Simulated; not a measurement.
# B on Au(100): change of the work function

How does B on the top site change the work function of Au(100) as the layer fills?

Calculated with an electronic-structure code; plane-wave DFT, PBE, built-in PAW, in the first sound run; inputs show where later runs differ.

Most raw output is cut from this account.

### 1. The starting structure

The cell holds 4 atoms: 4 Au. Its edges and angles: a = 2.885 Å, b = 2.885 Å, c = 24.120 Å, α = 90.0°, β = 90.0°, γ = 90.0°. Vacuum lies along c.

### 2. The clean slab

The bare slab comes first, as the zero from which every change is counted. The two lowest layers are held at bulk places and the upper ones relax. The dipole correction removes the false field that a one-sided slab makes across the periodic vacuum, so each face gets a flat vacuum level of its own.

input.yaml reads:

```yaml
crystal:
  lattice:
    - [2.8849956672, 0.0, 0.0]
    - [0.0, 2.8849956672, 0.0]
    - [0.0, 0.0, 24.12]
  atoms:
    - { symbol: Au, position: [0.5, 0.5, 0.3731343284] }
    - { symbol: Au, position: [0.0, 0.0, 0.4577114428] }
    - { symbol: Au, position: [0.5, 0.5, 0.5422885572] }
    - { symbol: Au, position: [0.0, 0.0, 0.6268656716] }
kpoints:
  mp_grid: { grid: [10, 10, 1] }
hamiltonian:
  xc: pbe
scf:
  occupations: { method: fermi_dirac, width: 0.1 }
  convergence: { dr2_threshold: 1.0e-08 }
efield:
  axis: 3
  dipole_correction: true
  ramp_position: 0.97
  ramp_width: 0.06
relax:
  f_tol: 0.02
  max_steps: 60
  constraints: [{ sites: [0, 1] }]
output:
  write_potential: true
  write_density: true
  volumetric_format: npy
```

The run is started by

```console
$ dft run input.yaml --threads 4 --pin off --max-ram 12288MiB --backend cpu --events-out ev --progress --plain --runs-dir out
```

Elapsed: 13 s, on 4 threads of Arm Neoverse V1, shared host; peak memory 0.54 GiB.

Step by step:

```tsv
step	energy less that of the first step (eV)	largest force component (eV/Å)
1	0.0000	0.3398
2	-0.0377	0.0310
3	-0.0378	0.0042
```

The run keeps the 8 symmetry operations that it works with, so distortions that break them were not tested.

The atoms that moved most (Å):

```tsv
atom	dx	dy	dz	length
Au4	0.000	0.000	0.193	0.193
Au3	0.000	0.000	0.109	0.109
```

The relaxed structure:

```xyz
4
Lattice="2.8850 0.0000 0.0000 0.0000 2.8850 0.0000 0.0000 0.0000 24.1200" Properties=species:S:1:pos:R:3
Au    1.4425    1.4425    9.0000
Au    0.0000    0.0000   11.0400
Au    1.4425    1.4425   13.1890
Au    0.0000    0.0000   15.3127
```

This step gave:

- energy at zero smearing: -52596.3964 eV
- work function, upper face: 5.091 eV
- work function, lower face: 5.046 eV
- dipole along the normal: -0.002054 e·Å
- step between the vacuum levels: 0.04467 eV

Running mean over 2.04 Å of the planar mean; the ramp of the sawtooth is left out. Table of electron's electrostatic potential energy less the Fermi level by z:

z (Å), electron's electrostatic potential energy less the Fermi level (eV) and a bar from the least value:
```
      3.0       5.05 ##############################
      3.5       5.05 ##############################
      4.0       5.05 ##############################
      4.5       5.04 ##############################
      5.0       5.04 ##############################
      5.5       5.04 ##############################
      6.0       5.00 ##############################
      6.5       4.88 ##############################
      7.0       4.39 ############################
      7.5       2.23 ########################
      8.0      -2.01 ##############
      8.5      -6.14 #####
      9.0      -8.01 #
      9.5      -8.43 
     10.0      -8.56 
     10.5      -8.64 
     11.0      -8.60 
     11.5      -8.15 #
     12.0      -7.75 ##
     12.5      -7.88 ##
     13.0      -8.38 #
     13.5      -8.29 #
     14.0      -7.86 ##
     14.5      -7.76 ##
     15.0      -7.95 ##
     15.5      -7.48 ###
     16.0      -4.69 #########
     16.5      -0.24 ##################
     17.0       3.41 ##########################
     17.5       4.70 #############################
     18.0       5.00 ##############################
     18.5       5.07 ##############################
     19.0       5.08 ##############################
     19.5       5.09 ##############################
     20.0       5.09 ##############################
     20.5       5.09 ##############################
     21.0       5.09 ##############################
```

The relaxation took 3 steps and lowered the energy by 0.038 eV; the largest force on the free atoms ends at 0.0042 eV/Å.

The work function of the upper face is 5.09 eV.

### 3. The covered slab, k-mesh 5×5×1, coverage 0.25 ML

System of this step: BAu16 (B/Au(100)). The cell holds 17 atoms: 16 Au and 1 B. Its edges and angles: a = 5.770 Å, b = 5.770 Å, c = 26.513 Å, α = 90.0°, β = 90.0°, γ = 90.0°. Vacuum lies along c.

The clean slab as it ended is repeated in the plane and the adsorbate is set on one face; the cell's size fixes the coverage, and the k-mesh shrinks with it to keep the sampling density about even. Adsorbate and upper layers relax, since the dipole depends on the height.

input.yaml reads:

```yaml
crystal:
  lattice:
    - [5.7699913344, 0.0, 0.0]
    - [0.0, 5.7699913344, 0.0]
    - [0.0, 0.0, 26.5126724124]
  atoms:
    - { symbol: Au, position: [0.25, 0.25, 0.3394603101] }
    - { symbol: Au, position: [0.0, 0.0, 0.4164046471] }
    - { symbol: Au, position: [0.25, 0.25, 0.4974589754] }
    - { symbol: Au, position: [0.0, 0.0, 0.5775605029] }
    - { symbol: Au, position: [0.25, 0.75, 0.3394603101] }
    - { symbol: Au, position: [0.0, 0.5, 0.4164046471] }
    - { symbol: Au, position: [0.25, 0.75, 0.4974589754] }
    - { symbol: Au, position: [0.0, 0.5, 0.5775605029] }
    - { symbol: Au, position: [0.75, 0.25, 0.3394603101] }
    - { symbol: Au, position: [0.5, 0.0, 0.4164046471] }
    - { symbol: Au, position: [0.75, 0.25, 0.4974589754] }
    - { symbol: Au, position: [0.5, 0.0, 0.5775605029] }
    - { symbol: Au, position: [0.75, 0.75, 0.3394603101] }
    - { symbol: Au, position: [0.5, 0.5, 0.4164046471] }
    - { symbol: Au, position: [0.75, 0.75, 0.4974589754] }
    - { symbol: Au, position: [0.5, 0.5, 0.5775605029] }
    - { symbol: B, position: [0.0, 0.0, 0.6605396899] }
kpoints:
  mp_grid: { grid: [5, 5, 1] }
hamiltonian:
  xc: pbe
scf:
  occupations: { method: fermi_dirac, width: 0.1 }
  convergence: { dr2_threshold: 1.0e-08 }
efield:
  axis: 3
  dipole_correction: true
  ramp_position: 0.97
  ramp_width: 0.06
relax:
  f_tol: 0.02
  max_steps: 60
  constraints: [{ sites: [0, 1, 4, 5, 8, 9, 12, 13] }]
output:
  bader: true
  dos: { projected: true, e_range: [-8, 4] }
  write_potential: true
  write_density: true
  volumetric_format: npy
  elf: true
```

The job ended after 3.2 min (4 threads; peak memory 3.5 GiB).

The steps of the relaxation:

```tsv
step	energy less that of the first step (eV)	largest force component (eV/Å)
1	0.0000	2.0657
2	-0.3051	0.5798
3	-0.3167	0.3967
4	-0.3251	0.0315
5	-0.3254	0.0039
```

The run keeps the 8 symmetry operations that it works with, so distortions that break them were not tested.

The atoms that moved most (Å):

```tsv
atom	dx	dy	dz	length
B17	0.000	0.000	-0.149	0.149
Au4	0.000	0.000	0.114	0.114
Au16	0.000	0.000	-0.032	0.032
Au15	0.006	0.006	-0.009	0.012
Au3	-0.006	-0.006	-0.009	0.012
Au7	-0.006	0.006	-0.009	0.012
Au11	0.006	-0.006	-0.009	0.012
```

Final coordinates:

```xyz
17
Lattice="5.7700 0.0000 0.0000 0.0000 5.7700 0.0000 0.0000 0.0000 26.5127" Properties=species:S:1:pos:R:3
Au    1.4425    1.4425    9.0000
Au    0.0000    0.0000   11.0400
Au    1.4363    1.4363   13.1803
Au    0.0000    0.0000   15.4269
Au    1.4425    4.3275    9.0000
Au    0.0000    2.8850   11.0400
Au    1.4363    4.3337   13.1803
Au    0.0000    2.8850   15.3095
Au    4.3275    1.4425    9.0000
Au    2.8850    0.0000   11.0400
Au    4.3337    1.4363   13.1803
Au    2.8850    0.0000   15.3095
Au    4.3275    4.3275    9.0000
Au    2.8850    2.8850   11.0400
Au    4.3337    4.3337   13.1803
Au    2.8850    2.8850   15.2805
B     0.0000    0.0000   17.3640
```

Numbers from this step:

- energy at zero smearing: -210538.0743 eV
- work function, upper face: 5.189 eV
- work function, lower face: 5.063 eV
- dipole along the normal: -0.02329 e·Å
- step between the vacuum levels: 0.1266 eV

Running mean over 2.04 Å of the planar mean; the ramp of the sawtooth is left out. The electron's electrostatic potential energy less the Fermi level by z:

```tsv
z (Å)	electron's electrostatic potential energy less the Fermi level (eV)
4	5.06
5	5.06
6	5.02
7	4.40
8	-1.99
9	-7.99
10	-8.55
11	-8.58
12	-7.79
13	-8.37
14	-7.73
15	-8.02
16	-5.32
17	1.67
18	3.58
19	4.95
20	5.17
21	5.19
22	5.19
23	5.19
```

The density of states has structure finer than the step of the table below, so its rows give means over 0.25 eV, whole bins alone (the curve runs from -8 to 1.98 eV). Peaks (eV: height): -4.660: 75.8, -4.240: 82.9, -4.090: 68.6, -4.000: 106, -3.910: 68.1, -2.950: 67.1, -2.710: 59.8.

The density of states by energy, zero at the Fermi level; means over each step:

```tsv
energy (eV)	density of states (states/eV a cell)
-7.75	2.19
-7.50	0.968
-7.25	5.30
-7.00	2.18
-6.75	13.1
-6.50	10.2
-6.25	22.1
-6.00	33.2
-5.75	30.4
-5.50	27.0
-5.25	27.7
-5.00	28.0
-4.75	36.6
-4.50	28.7
-4.25	45.1
-4.00	55.8
-3.75	29.3
-3.50	32.5
-3.25	38.2
-3.00	37.3
-2.75	41.3
-2.50	43.3
-2.25	39.7
-2.00	41.7
-1.75	18.1
-1.50	9.99
-1.25	5.23
-1.00	3.92
-0.75	5.83
-0.50	4.30
-0.25	5.36
0.00	9.44
0.25	7.23
0.50	4.85
0.75	5.19
1.00	3.18
1.25	9.27
1.50	5.20
1.75	5.60
```

Projected DOS per atom over height of the atomic layer and energy from the Fermi level. Layers: Au4 Au4 Au4 Au4 B from below.

Ten even steps from '0' (0.05 states/eV) to '9' (3.24 states/eV), each cell a mean:
```
00005
00005
00001
00002
00103
00001
00001
11111
56541
97671
95681
84670
74460
78871
56750
44550
36550
48640
14320
01100
00000
00001
```
Columns: height of the atomic layer (Å) from 9 to 17.4; rows upwards: energy from the Fermi level (eV) from -7.96 to 1.95.

ELF in the ca plane at fractional y = 0.000, with atoms of Au and B within 0.2 Å of it. It is the smooth field of the valence electrons, not physical close to the nuclei.

Ten even steps from '0' (0.00) to '9' (0.99), each cell a mean:
```
11112456643111111356645734999998631000000000
11112345432111111245434667999998520000000000
22211223221112211223323457899876310000000000
22211122211122211222222123566642100000000000
22211223221111111223221100111110000000000000
11112345432111112345432100000000000000000000
11112456643111113466543210000000000000000000
01112467653111113567653210000000000000000000
11112355542111112455542210000000000000000000
11111234322111112234322100000000000000000000
22211122221122211222221111234321000000000000
22211122221122211222222345788764200000000000
11111234322111111234334568999987420000000000
11112355542111111355544755999998631000000000
11112467653111111467645722999998631000000000
```
Columns run along c (16.0 Å, from fractional 0.32 to 0.92 of the cell), rows up along a (5.8 Å). Atoms in or near the plane, at fractional coordinates: Au at (0.42, 0.00), Au at (0.58, 0.00), Au at (0.42, 0.50), Au at (0.58, 0.50), B at (0.65, 0.00).

Valence density in the ca plane at fractional y = 0.000, with atoms of Au and B within 0.2 Å of it. It is the smooth field of the valence electrons, not physical close to the nuclei.

Values in units of 1e0 e/Å³, 8 rows by 16 columns, each cell a mean:
```
0.1 0.4 5.8 2.6 0.2 0.2 2.8 5.6 0.7 0.4 0.1 0.0 0.0 0.0 0.0 0.0
0.2 0.2 0.5 0.3 0.2 0.2 0.3 0.5 0.2 0.1 0.0 0.0 0.0 0.0 0.0 0.0
0.2 0.2 1.1 0.6 0.2 0.2 0.8 0.9 0.1 0.0 0.0 0.0 0.0 0.0 0.0 0.0
0.1 0.4 8.1 3.6 0.1 0.2 5.3 6.5 0.2 0.0 0.0 0.0 0.0 0.0 0.0 0.0
0.1 0.4 5.9 2.6 0.2 0.2 3.9 4.8 0.2 0.0 0.0 0.0 0.0 0.0 0.0 0.0
0.2 0.2 0.5 0.3 0.2 0.2 0.4 0.4 0.1 0.0 0.0 0.0 0.0 0.0 0.0 0.0
0.2 0.2 1.1 0.6 0.2 0.2 0.6 1.1 0.2 0.2 0.0 0.0 0.0 0.0 0.0 0.0
0.1 0.4 8.1 3.5 0.1 0.1 3.9 7.7 0.8 0.5 0.1 0.0 0.0 0.0 0.0 0.0
```
Columns run along c (16.0 Å, from fractional 0.32 to 0.92 of the cell), rows up along a (5.8 Å). Atoms in or near the plane, at fractional coordinates: Au at (0.42, 0.00), Au at (0.58, 0.00), Au at (0.42, 0.50), Au at (0.58, 0.50), B at (0.65, 0.00).

Electrostatic potential energy in the ca plane at fractional y = 0.000, with atoms of Au and B within 0.2 Å of it. With pseudopotentials it is smooth inside the atoms' cores, unlike the true potential.

Ten even steps from '0' (-47 eV) to '9' (8 eV), each cell a mean:
```
99998400027999998400016400489999999999999999
99998731268999998731258766899999999999999999
99999887789999999887789988999999999999999999
99999998999999999998999999999999999999999999
99999877789999999877789999999999999999999999
99998631258999998621369999999999999999999999
99998400027999997200038999999999999999999999
99998300017999997200038999999999999999999999
99998510048999998410158999999999999999999999
99999864579999999754689999999999999999999999
99999988899999999988899999999999999999999999
99999988899999999988899999999999999999999999
99999864579999999864578888899999999999999999
99998510048999998510037632699999999999999999
99998300017999998300005300389999999999999999
```
Columns run along c (16.0 Å, from fractional 0.32 to 0.92 of the cell; values clipped at the 3rd and 97th percentile), rows up along a (5.8 Å). Atoms in or near the plane, at fractional coordinates: Au at (0.42, 0.00), Au at (0.58, 0.00), Au at (0.42, 0.50), Au at (0.58, 0.50), B at (0.65, 0.00).

The relaxation took 5 steps and lowered the energy by 0.33 eV; the largest force on the free atoms ends at 0.0039 eV/Å.

By hand: a sheet of dipoles makes a step −p/(ε₀A) in the electron's potential. With e/ε₀ = 180.95 V·Å, p = -0.02329 e·Å and A = 33.29 Å², that is −180.95 × (-0.02329) / 33.29 = +0.127 eV, and the two vacuum levels of the run differ by +0.127 eV.

The covered face has 5.19 eV, +0.10 eV against the clean one; the bare back face has moved by +0.02 eV, a measure of how thin the slab is.

### 4. Adsorbate added, k-mesh 5×5×1, coverage 0.5 ML

System of this step: BAu8 (B/Au(100)). The cell holds 18 atoms: 16 Au and 2 B. Its edges and angles: a = 5.770 Å, b = 5.770 Å, c = 26.513 Å, α = 90.0°, β = 90.0°, γ = 90.0°. Vacuum lies along c.

Another coverage, to see how the dipoles act on each other as their distance changes.

input.yaml, as its differences from that of step 3:

```diff
@@ -23,2 +23,3 @@
     - { symbol: B, position: [0.0, 0.0, 0.6605396899] }
+    - { symbol: B, position: [0.5, 0.5, 0.6605396899] }
 kpoints:
@@ -45,2 +46 @@
   volumetric_format: npy
-  elf: true
```

The job ended after 3.5 min (4 threads; peak memory 3.5 GiB; 14 min of CPU time).

The steps of the relaxation:

```tsv
step	energy less that of the first step (eV)	largest force component (eV/Å)
1	0.0000	2.0426
2	-0.5846	0.5607
3	-0.6163	0.3713
4	-0.6317	0.0406
5	-0.6318	0.0072
```

The run keeps the 16 symmetry operations that it works with, so distortions that break them were not tested.

The atoms that moved most (Å):

```tsv
atom	dx	dy	dz	length
B18	0.000	0.000	-0.130	0.130
B17	0.000	0.000	-0.130	0.130
Au16	0.000	0.000	0.130	0.130
Au4	0.000	0.000	0.130	0.130
Au8	0.000	0.000	-0.011	0.011
Au12	0.000	0.000	-0.011	0.011
Au3	0.000	0.000	-0.005	0.005
Au15	0.000	0.000	-0.005	0.005
```

The relaxed structure:

```
Au B
1.0
     5.76999    0.00000    0.00000
     0.00000    5.76999    0.00000
     0.00000    0.00000   26.51267
Au B
16 2
Cartesian
  1.4425 1.4425 9.0000
  0.0000 0.0000 11.0400
  1.4425 1.4425 13.1840
  0.0000 0.0000 15.4425
  1.4425 4.3275 9.0000
  0.0000 2.8850 11.0400
  1.4425 4.3275 13.1840
  0.0000 2.8850 15.3018
  4.3275 1.4425 9.0000
  2.8850 0.0000 11.0400
  4.3275 1.4425 13.1840
  2.8850 0.0000 15.3018
  4.3275 4.3275 9.0000
  2.8850 2.8850 11.0400
  4.3275 4.3275 13.1840
  2.8850 2.8850 15.4425
  0.0000 0.0000 17.3825
  2.8850 2.8850 17.3825
```

This step gave:

- energy at zero smearing: -210690.6303 eV
- work function, upper face: 5.360 eV
- work function, lower face: 5.098 eV
- dipole along the normal: -0.04812 e·Å
- step between the vacuum levels: 0.2616 eV

The density of states has structure finer than the step of the table below, so its rows give means over 0.5 eV, whole bins alone (the curve runs from -8 to 1.98 eV). Peaks (eV: height): -5.26: 66.3, -4.60: 58.9, -4.36: 62.7, -4.06: 58.9, -3.94: 58.6, -2.92: 60.8, -2.83: 64.5.

Density of states against energy, zero at the Fermi level; means over each step:

energy (eV), density of states (states/eV a cell) and a bar:
```
     -7.5        1.7 
     -7.0        4.9 ###
     -6.5       14.6 ##########
     -6.0       32.0 ########################
     -5.5       30.9 #######################
     -5.0       28.5 #####################
     -4.5       37.1 ############################
     -4.0       38.2 #############################
     -3.5       34.3 ##########################
     -3.0       39.9 ##############################
     -2.5       37.2 ############################
     -2.0       35.1 ##########################
     -1.5        9.5 ######
     -1.0        5.3 ###
     -0.5        5.8 ###
      0.0        7.4 ####
      0.5        6.5 ####
      1.0        6.3 ####
      1.5        8.3 #####
```

Projected DOS per atom over height of the atomic layer and energy from the Fermi level. Layers: Au4 Au4 Au4 Au4 B2 from below.

Values in states/eV, 22 rows by 5 columns, each cell a mean:
```
0.16 0.19 0.11 0.23 2.05
0.19 0.19 0.20 0.16 1.26
0.21 0.22 0.14 0.23 1.21
0.22 0.26 0.23 0.16 0.68
0.36 0.32 0.32 0.30 0.82
0.23 0.21 0.23 0.20 0.65
0.29 0.22 0.22 0.18 0.48
0.63 0.47 0.42 0.26 0.46
2.13 2.04 1.62 0.76 0.38
3.24 2.54 2.04 1.74 0.65
3.09 1.71 2.15 2.21 0.30
2.72 1.55 2.32 2.43 0.35
2.47 1.47 1.58 1.83 0.33
2.48 2.65 2.95 2.13 0.38
1.79 1.89 2.63 1.91 0.29
1.33 1.69 1.65 2.08 0.22
1.12 2.11 1.39 2.60 0.21
1.37 2.60 2.15 2.40 0.15
0.44 1.23 1.18 0.89 0.08
0.21 0.50 0.54 0.42 0.07
0.10 0.25 0.20 0.15 0.08
0.07 0.19 0.09 0.31 0.45
```
Columns: height of the atomic layer (Å) from 9 to 17.4; rows upwards: energy from the Fermi level (eV) from -7.96 to 1.95.

The relaxation took 5 steps and lowered the energy by 0.63 eV; the largest force on the free atoms ends at 0.0072 eV/Å.

The covered face has 5.36 eV, +0.27 eV against the clean one; the bare back face has moved by +0.05 eV, a measure of how thin the slab is.

### 5. The covered slab, k-mesh 10×10×1, coverage 1 ML

System of this step: BAu4 (B/Au(100)). The cell holds 5 atoms: 4 Au and 1 B. Cell: a = 2.885 Å, b = 2.885 Å, c = 26.513 Å, α = 90.0°, β = 90.0°, γ = 90.0°. Vacuum lies along c.

input.yaml, the sections that differ from step 4:

```yaml
crystal:
  lattice:
    - [2.8849956672, 0.0, 0.0]
    - [0.0, 2.8849956672, 0.0]
    - [0.0, 0.0, 26.5126724124]
  atoms:
    - { symbol: Au, position: [0.5, 0.5, 0.3394603101] }
    - { symbol: Au, position: [0.0, 0.0, 0.4164046471] }
    - { symbol: Au, position: [0.5, 0.5, 0.4974589754] }
    - { symbol: Au, position: [0.0, 0.0, 0.5775605029] }
    - { symbol: B, position: [0.0, 0.0, 0.6605396899] }
kpoints:
  mp_grid: { grid: [10, 10, 1] }
relax:
  f_tol: 0.02
  max_steps: 60
  constraints: [{ sites: [0, 1] }]
output:
  bader: true
  write_potential: true
  write_density: true
  volumetric_format: npy
# hamiltonian, scf, efield: as in step 4
```

It took 27 s on 4 threads; peak memory 0.58 GiB.

Step by step:

```tsv
step	energy less that of the first step (eV)	largest force component (eV/Å)
1	0.0000	1.3954
2	-0.1116	0.5751
3	-0.1328	0.4463
4	-0.1419	0.0021
```

Forces are held to the 8 operations that the run works with; a distortion that breaks them can't arise in this run.

The atoms that moved most (Å):

```tsv
atom	dx	dy	dz	length
Au4	0.000	0.000	0.108	0.108
B5	0.000	0.000	-0.082	0.082
Au3	0.000	0.000	-0.007	0.007
```

Running mean over 2.04 Å of the planar mean; the ramp of the sawtooth is left out. Table of electron's electrostatic potential energy less the Fermi level by z:

```tsv
z (Å)	electron's electrostatic potential energy less the Fermi level (eV)
4	5.07
5	5.07
6	5.03
7	4.40
8	-1.98
9	-7.98
10	-8.53
11	-8.57
12	-7.77
13	-8.33
14	-7.26
15	-8.06
16	-6.97
17	-2.96
18	-0.281
19	4.83
20	5.80
21	5.86
22	5.86
23	5.86
```

The relaxation took 4 steps and lowered the energy by 0.14 eV; the largest force on the free atoms ends at 0.0021 eV/Å.

The covered face has 5.86 eV, +0.77 eV against the clean one; the bare back face has moved by +0.02 eV, a measure of how thin the slab is.

### 6. Work function against coverage

This step: plane-wave DFT, PBE, built-in PAW; work function against coverage.

The runs are now put side by side.

This step gave:

| Quantity | Value |
| --- | --- |
| work function of the clean face | 5.091 eV |
| largest change of the work function | 0.7706 eV |

Work function of the covered face against coverage:

```tsv
coverage (adsorbates/nm²)	work function of the covered face (eV)
0.00	5.09
3.00	5.19
6.01	5.36
12.01	5.86
```

The dipole per adsorbate comes from the change of the cell's dipole. Coverage, by row:

```tsv
coverage (1/nm²)	coverage (ML)	work function (eV)	change (eV)	dipole per adsorbate, positive end outwards (debye)	mean height of the added atoms over the highest substrate atom (Å)
3.004	0.25	5.189	0.09874	-0.072	1.937
6.007	0.5	5.36	0.2694	-0.096	1.94
12.01	1	5.861	0.7706	-0.165	2.01
```

(Part 1 of 2 ends here.)

[Logs are printed without paths, hosts, clocks, repeated set-up lines and the standing remarks that a program may print on its own settings, such as how far it seeks lower states.]

[Hosts, paths, dates, database ids (printed as entryN), source tags and the programs' standing remarks are cut or masked in the printed files.]

[Maps of the electrostatic potential energy from the program leave out the sawtooth potential of an applied field or a dipole correction, so their vacuum need not be flat; planar profiles and work functions include it.]

[The density of states shown here was stored with 400 of the rows of the run's finer table, so its peaks can read low, often by over a quarter, or be missed, and its means over a window can be off by a tenth or more.]
